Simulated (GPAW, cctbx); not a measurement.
# CsPbBr3: deformation density and structure factors from DFT

Aim: compute the bonding part of the density of CsPbBr3, find which reflections carry it, and see how it biases an ordinary refinement.

The structure was built from the perovskite structure type, with a starting volume within about 10 % of a database entry's, and then relaxed; it need not be the stable form. All numbers below are calculated.

**1. Relax the structure**

The density hangs on the geometry, so cell and atoms are relaxed first, with the symmetry held. The cutoff is set higher than for the density because stress converges slowly with plane waves.

Settings: GPAW 26.7.0, PBE, 570 eV, 3×3×3 k-points, Fermi–Dirac width 0.05 eV, BFGS to 0.03 eV/Å.

```text
cell
1.0
     5.777864516    0.000000000    0.000000000
     0.000000000    5.777864516    0.000000000
     0.000000000    0.000000000    5.777864516
Cs Pb Br
1 1 3
Direct
0.000000000 0.000000000 0.000000000
0.500000000 0.500000000 0.500000000
0.000000000 0.500000000 0.500000000
0.500000000 0.000000000 0.500000000
0.500000000 0.500000000 0.000000000
```

```console
$ OMP_NUM_THREADS=1 mpirun -n 4 gpaw python run.py > gpaw.log
```

```text
BFGS:    0      -16.008319        0.562674
BFGS:    1      -16.021624        0.532284
BFGS:    2      -16.141492        0.048270
BFGS:    3      -16.142785        0.005723
cell  5.9692 5.9692 5.9692  90.00 90.00 90.00
volume 212.687 A^3, largest force 0.000 eV/A, largest stress 0.02 GPa
```

After 3 steps the volume has changed by +10.3 % and the energy by -0.134 eV; the largest stress left is 0.02 GPa. It took 21 s on 4 cores of INTEL(R) XEON(R) PLATINUM 8581C CPU @ 2.10GHz (Emerald Rapids) (shared host), peak memory 1.1 GiB.

Relaxed structure: Pm-3m (no. 221), a = 5.9692 Å, b = 5.9692 Å, c = 5.9692 Å, α = 90.00°, β = 90.00°, γ = 90.00°.

| atom | mult. | x | y | z |
| --- | --- | --- | --- | --- |
| Pb1 | 1 | 1/2 | 1/2 | 1/2 |
| Cs1 | 1 | 0 | 0 | 0 |
| Br1 | 3 | 0 | 1/2 | 1/2 |

**2. The all-electron density**

X-rays see the whole electron density, so the PAW density is rebuilt with its core regions. Subtracting spherical free atoms from the same code cancels the cores and leaves the deformation density Δρ, the part due to bonding.

Settings: PBE, 450 eV, 3×3×3 k-points, Fermi–Dirac width 0.05 eV; primitive cell of 5 atoms.

```console
$ OMP_NUM_THREADS=1 mpirun -n 4 gpaw python run.py > gpaw.log
```

```text
|iter:   1|       0s |  -16.716438 | -0.26 |       |
|iter:   2|       0s |  -16.601743 | -2.16 | -1.27 |
|iter:   3|       0s |  -16.111649 | -1.52 | -1.31 |
...
|iter:   7|       1s |  -16.114995c| -6.36 | -3.60 |
|iter:   8|       1s |  -16.114996c| -7.18 | -4.28c|
|iter:   9|       2s |  -16.114996c| -8.28c| -5.13c|
```

```text
grid (60, 60, 60)  electrons 242.000  moved by bonding 0.916 e
deformation density beyond 0.5 A of the nuclei: max 0.040, min -0.037 e/A^3
atom        x       y       z   Voronoi charge  moment
Pb1    0.5000  0.5000  0.5000      0.379       0.00
Cs2    0.0000  0.0000  0.0000      0.237       0.00
Br3    0.0000  0.5000  0.5000     -0.205       0.00
Br4    0.5000  0.0000  0.5000     -0.205       0.00
Br5    0.5000  0.5000  0.0000     -0.205       0.00
mean inner potential of superposed free atoms 11.257 V
total magnetic moment 0.000 muB
```

Deformation density in a plane through the shortest contact of the Pb atom at the origin, in 0.01 e/Å³ (clipped at ±99); x from -1.6 to 4.6 Å, y from 2.4 down to -2.4 Å:

```text
  0   1   2  -1  -4   0   2   1   0   0   0   0   0   0   0   1
  0   1   2   2   2   2   1   0   0   0   0   0   0   0   0   0
  0   0   0   2   2   1   0  -1   0   0   0   1   1   0   0  -1
  0  -2  -2  -1   0  -1  -2  -1   0   1   2   2   2   1   0  -1
  0  -2  -3  -2   1  -2  -3  -1   1   2   2   3   3   2   1  -1
  2  -1  -2   1   .   2  -2  -1   2   1  -1   .  -1   1   2   0
  2   0   1   .   .   2  -1   0   3   0  -2   .   .  -1   3   1
  2  -1  -2   1   .   2  -2  -1   2   1  -1   .  -1   1   2   0
  0  -2  -3  -2   1  -2  -3  -1   1   2   2   3   3   2   1  -1
  0  -2  -2  -1   0  -1  -2  -1   0   1   2   2   2   1   0  -1
  0   0   0   2   2   1   0  -1   0   0   0   1   1   0   0  -1
  0   1   2   2   2   2   1   0   0   0   0   0   0   0   0   0
  0   1   2  -1  -4   0   2   1   0   0   0   0   0   0   0   1
```

Atoms in or within 0.15 Å of the plane: Pb (0.0, 0.0), Br (3.0, 0.0) Å. Dots mark points within about 0.45 Å of a nucleus; large values next to them are atomic features.

Br gains most (-0.20 e) and Pb loses most (+0.38 e); Br is the most electronegative element, but the order of the others doesn't follow electronegativity. Such charges fall far short of formal ones, since overlapping free atoms already put density on their neighbours. Along the shortest contact from the Pb atom at the map's origin, Pb–Br at 2.98 Å, Δρ is +0.02 e/Å³ at the midpoint and highest, +0.04, 0.58 Å from Pb (points within 0.5 Å of a nucleus left out): little piles up between the atoms. Point values carry grid noise of about 0.01 e/Å³. The run needed 9 iterations, 7.3 s.

**3. From the density to structure factors**

The Fourier components of Δρ, added to those of the free atoms, give the static X-ray structure factors; the Mott–Bethe relation turns them into the Fourier components V of the potential that fast electrons feel.

```text
static structure factors of the conventional cell: F in electrons, V (Mott-Bethe) in volts
   h  k  l      d  |F| table  |F| free   |F| DFT   change   |V| free  |V| DFT  change %
   0  1  0  5.9692    60.305    60.160    60.202    0.042     1.413    1.381     -2.3
   0  1  1  4.2209    93.986    93.948    93.641   -0.306     3.092    3.209      3.8
   1  1  1  3.4463    64.581    64.677    65.140    0.463     3.410    3.292     -3.5
   0  2  0  2.9846   206.043   206.062   206.342    0.281     6.899    6.845     -0.8
   0  2  1  2.6695    54.146    54.115    54.185    0.070     1.211    1.200     -0.9
   1  2  1  2.4369    85.145    85.122    85.214    0.092     2.160    2.148     -0.5
   0  2  2  2.1104   186.583   186.634   186.560   -0.074     5.314    5.321      0.1
   1  2  2  1.9897    50.406    50.361    50.349   -0.012     0.993    0.994      0.1
   0  3  0  1.9897    50.406    50.361    50.390    0.030     0.993    0.991     -0.3
   0  3  1  1.8876    79.094    79.118    79.213    0.096     1.757    1.750     -0.4
   1  3  1  1.7998    49.607    49.635    49.443   -0.192     1.980    1.993      0.7
   2  2  2  1.7232   173.452   173.439   173.305   -0.134     4.387    4.396      0.2
   0  3  2  1.6556    47.565    47.515    47.501   -0.014     0.856    0.856      0.1
   1  3  2  1.5953    74.509    74.537    74.565    0.028     1.506    1.505     -0.1
```

The largest X-ray change is +0.46 e on 111, 0.7 % of |F|. For electrons V goes as (Z − F)/g², so a change of F counts against Z − F, which is small at low angle and wherever the atoms' terms cancel: |V| of 011 moves by +3.8 % (3.09 to 3.21 V) against -0.3 % in |F|. The tabulated Hartree–Fock atoms differ from the free DFT atoms by up to 0.15 e, so the choice of reference atom matters too.

**4. The functional ladder**

The same geometry is run with other functionals, to see whether the bonding signal is larger than the spread between approximations. Free atoms are LDA for LDA and PBE otherwise; meta-GGAs and hybrids keep PBE cores. Any other changed setting is in the row's label.

| run | ΔF 111 (e) | ΔF 011 (e) | ΔF 020 (e) | q(Br) (e) | moved (e) | time |
| --- | --- | --- | --- | --- | --- | --- |
| PBE | +0.463 | -0.306 | +0.281 | -0.205 | 0.916 | 7.3 s |
| LDA | +0.403 | -0.297 | +0.216 | -0.195 | 0.828 | 6.7 s |
| SCAN | +0.492 | -0.329 | +0.325 | -0.216 | 0.975 | 35 s |

At the base's settings ΔF(111) spans +0.403 to +0.492 e, a spread of 19 % of the PBE value; over the three listed reflections the spread is at most 39 %, so the sign holds and the size hangs on the functional. Times are from shared hosts.

**5. What a spherical-atom refinement makes of it**

Routine crystallography fits spherical atoms. To see the bias, intensities are simulated from tabulated atoms plus the DFT change ΔF, so that bonding alone can misfit (7122 reflections of the full sphere, merged to the counts below, to 0.5 Å, 1 % proportional noise plus counting noise, assumed isotropic U as listed, Δρ smeared by the mean U) and refined with cctbx over different ranges.

| range | data | R1 | GooF | U Pb1 (true 0.0022) | U Cs1 (true 0.0026) | U Br1 (true 0.0031) | largest shift (Å) | Δρ max, min (e/Å³) |
| --- | --- | --- | --- | --- | --- | --- | --- | --- |
| all data | 223 | 0.0017 | 0.98 | 0.0022 | 0.0026 | 0.0031 | 0.0000 | 0.16, -0.16 |
| low resolution, d > 0.84 | 60 | 0.0016 | 1.01 | 0.0022 | 0.0026 | 0.0031 | 0.0000 | 0.09, -0.07 |
| high order, d < 0.75 | 145 | 0.0018 | 0.96 | 0.0022 | 0.0026 | 0.0031 | 0.0000 | 0.09, -0.11 |
| occupancies free, d > 0.7 | 93 | 0.0016 | 0.98 | 0.0022 | 0.0026 | 0.0031 | 0.0000 | 0.08, -0.11 |

With all data GooF is 0.98, so at this noise the bonding hardly shows; the top residual peak lies 0.00 Å from Cs and 4.22 Å from Br, on the atom. No U is off by more than 3 s.u. at low resolution. Symmetry fixes every coordinate, so the shifts are zero by construction. With Pb1 held at 1 and the scale free, the other occupancies refine to Cs1 1.001(0.001) and Br1 1.000(0.001), within three s.u. of full.

**6. Answer**

Bonding moves 0.92 e in the primitive cell of CsPbBr3 and changes the structure factors of the conventional cell in the table above by at most 0.46 e (111, 0.7 %). The shortest bond, Pb–Br, has Δρ = +0.02 e/Å³ at its midpoint. At the base's settings ΔF(111) spans +0.403 to +0.492 e, a spread of 19 % of the PBE value; over the three listed reflections the spread is at most 39 %, so the sign holds and the size hangs on the functional. With all data GooF is 0.98, so at this noise the bonding hardly shows. Limits: static density, frozen cores, no spin–orbit coupling.

[Outputs are excerpts: Python notices, other lines and further rows are left out; steps that failed or that the build refused (PBEsol, TPSS) are not shown.]

[Logs are printed without paths, hosts, clocks, repeated set-up lines and the standing remarks that a program may print on its own settings, such as how far it seeks lower states.]
